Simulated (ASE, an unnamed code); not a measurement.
# Localised basis functions on rutile SnO2, size series (48 atoms), part 2 of 2

Aim: test how closely localised support functions follow the reference on rutile SnO2, size series (48 atoms), and at what cost. A setting counts as converged where the r.m.s. difference of forces stays under 1 % of the r.m.s. force.

unnamed code; Kohn-Sham DFT, PBE, PAW (set soft_2), plane waves.

So far. Step 2 (Plane-wave single point): Mean Löwdin charges: O -0.81, Sn +1.76 e (they miss 0.51 % of the electrons, so they add up to more than the cell's charge). The largest share in the top eV of filled states is O p (99 % of the projected weight), and in the lowest eV of empty states Sn s (65 % of the projected weight).

### Step 4. Support functions medium

The cell is solved in localised support functions. The level medium gives here a grid of 54×54×36 points and a radius of 3.57 Å. Besides, the program derives a nominal cutoff of 464 eV for this run, against the reference's 420.

This step: Kohn-Sham DFT, PBE, PAW (set soft_2), localised support functions (medium) (unnamed code).

Contents of input.yaml:

```yaml
crystal:
  lattice:
    - [9.474, 0.0, 0.0]
    - [0.0, 9.474, 0.0]
    - [0.0, 0.0, 6.372]
  atoms:
    [... the 48 atom lines of step 2 ...]
kpoints:
  mp_grid: { grid: [1, 1, 2] }
hamiltonian:
  xc: pbe
scf:
  occupations: { method: fixed }
  eigensolver: { kind: { support_functions: { accuracy: medium } } }
  max_iter: 150
output:
  forces: true
  eigenvalues: true
```

Started as:

```console
$ dft run input.yaml --threads 8 --pin off --max-ram 15872MiB --backend cpu --events-out ev --progress --plain --runs-dir out
```

Numbers of over 12 decimals in the logs are rounded to 6 here.

What it wrote:

```text
Warning: scf.eigensolver.kind.support_functions: disabling space-group detection — the functions' gradient is summed over unrotated k-points, so no spatial operation reduces the k-mesh or symmetrises the density; time reversal is kept, so that k and −k are solved as one point where they differ and the mesh holds both, and exact exchange and, on two spinor components, a DFT+U term hold to it where the run has them: [...]
Warning: basis.ecutwfc = 464 eV, auto-derived: no grid that the accuracy of the support functions lays serves the files at the lower one that their records recommend; a deck with other species or settings can derive another value
settings of this run that can trade accuracy for cost: scf.eigensolver.kind.support_functions [...]
[...]
Crystal: 48 atoms, lattice volume = 571.930 Å³
Basis set: ecut = 464 eV, 12931 PW (Γ), exchange–correlation on 144×144×90 points (8 copies of the dense FFT grid, shifted against one another)
Bands: 250, of which v1, the nominal top of the filled ones, is band 208 counted from 1 (207 counted from 0)
Symmetry: 1 space group operations
k-points: 2
[...]
Eigensolver: Support functions (medium, 54×54×36 points, laid for a spacing of at most 0.183426 Å, radius 3.565469 Å, 1 species' potentials softened for the grid, 2 wholly corrected for its errors in the mean over positions, 2 with the egg-box correction, energy correction by stochastic trace)
[...]
SCF iter   1: F=—  HF=-114488.404497 eV  |F-HF|=—  |Δ(HF+E_count)|=         —  Δρ=1.13e-1  dr2=4.68e1  ethr=1.00e-1
[...]
SCF iter  11: F=-114542.718387 eV  HF=-114542.718387 eV  |F-HF|=3.03e-8  |Δ(HF+E_count)|=   1.72e-3  Δρ=7.37e-6  dr2=3.67e-7  ethr=8.46e-10
SCF 1 converged in 11 iterations: F = -114542.737974 eV  dr2 = 3.67e-7
[...]
SCF converged after 11 iterations
Stability not checked: this state was not tested for a lower state beside it, because the mixer in use, unlike msr1, does not test its closes by its own steps (another_mixer; see scf.mixing.algorithm and scf.lower_state_search)
Free energy (F): -114542.737974 eV
[...]
Internal energy: -114542.737974 eV  (E = F + TS)
E sigma→0 (E₀):  -114542.737974 eV
Fermi energy:    9.544874 eV
[...]
--- Forces (eV/Å), atoms counted from 1 ---
  atom   1  Sn    -0.00000125    -0.00000125     0.00049303
  atom   2  Sn    -0.00028312    -0.00028312    -0.00028620
  atom   3  O     -0.16814529    -0.16814529     0.00014829
  atom   4  O      0.16817848     0.16817848     0.00020970
  atom   5  O      0.16798144    -0.16819547    -0.00000453
  atom   6  O     -0.16819547     0.16798144    -0.00000453
  atom   7  Sn    -0.00000125    -0.00000125     0.00049303
  atom   8  Sn    -0.00028312    -0.00028312    -0.00028620
  atom   9  O     -0.16814529    -0.16814529     0.00014829
  atom  10  O      0.16817848     0.16817848     0.00020970
  atom  11  O      0.16798144    -0.16819547    -0.00000453
  atom  12  O     -0.16819547     0.16798144    -0.00000453
  atom  13  Sn    -0.00020084    -0.00053644     0.00029350
  atom  14  Sn    -0.00078169     0.00071570    -0.00028514
[...]
atom  47  O      0.16779832    -0.16791810    -0.00025857
  atom  48  O     -0.16791810     0.16779832    -0.00025857
  max |Σ_I F_I| component: 1.54e-3 eV/Å
--- Band table (eV) ---
[...]
```

Wall time 39 s (8 threads of Arm Neoverse V1, shared host); peak memory 2.1 GiB.

The program notes that the band table was not solved further than the SCF left it and it switched symmetry off.

Keys that differ from the reference: support_functions.accuracy = "medium" and scf.max_iter = 150.

Forces differ from the reference by 0.54 meV/Å r.m.s., 0.48 % of their size, within a tolerance of 1 %; the energy by -6.9 meV/atom. It took 39 s and 11 cycles; the reference's time can't be set against it, since the two runs asked for unlike analyses.

### Step 5. Cost against change

Each row is set against the plane-wave reference (Kohn-Sham DFT, PBE, PAW (set soft_2), plane waves; r.m.s. force component 0.112 eV/Å). Energies are set beside the reference only for runs with its functional, potentials and electron count. Times are for 8 threads of Arm Neoverse V1, shared host. The reference's time includes the DOS, the stress and grids, which some other runs skip.

| run | Δ force, r.m.s. (meV/Å) | share of r.m.s. force (%) | Δ energy (meV/atom) | Δ gap (eV) | cycles | time | host memory (GiB) |
| --- | --- | --- | --- | --- | --- | --- | --- |
| reference | - | - | - | - | 7 | 6.9 s | 1.6 |
| support functions medium | 0.54 | 0.481 | -6.91 | 0.0017 | 11 | 39 s | 2.1 |

### Step 6. What came out

```json
{"free energy per atom": "-2386.3001 eV/atom", "density": "7.001 g/cm³", "pressure": "10.96 GPa", "r.m.s. force component": "0.1124 eV/Å", "gap (highest filled to lowest empty level)": "1.279 eV", "wall time of the 2 DFT runs": "46 s"}
```

What this shows: Against plane waves at 420 eV, the forces differ by 0.54 meV/Å (0.48 %) with support functions medium. At 48 atoms the run with support functions medium takes roughly 5.6 times the time of plane waves (whose run also made extra analyses, so the like-for-like ratio is larger), in 11 SCF cycles against 7. In energy the support functions at preset levels lie below plane waves at 420 eV. Their grid holds more waves than that cutoff, so part of the difference is likely the reference's own basis error.

The highest filled and lowest empty levels differ by 1.28 eV on the run's k-points; the mesh holds the band edges only if they fold onto it, so the gap at this level can be narrower or closed, while semilocal functionals tend to narrow gaps against experiment. Counting bonds as in the table, all O atoms have 3 and all Sn atoms have 6 bonded neighbours.

What to keep in mind: The geometry was built by rule and isn't relaxed at this level: its force components are 0.11 eV/Å r.m.s. The pressure of 11 GPa says that the cell would expand at this level of theory.

[Logs are printed without paths, hosts, clocks, repeated set-up lines and the standing remarks that a program may print on its own settings, such as how far it seeks lower states.]

[Hosts, paths, dates, database ids (printed as entryN), source tags and the programs' standing remarks are cut or masked in the printed files.]
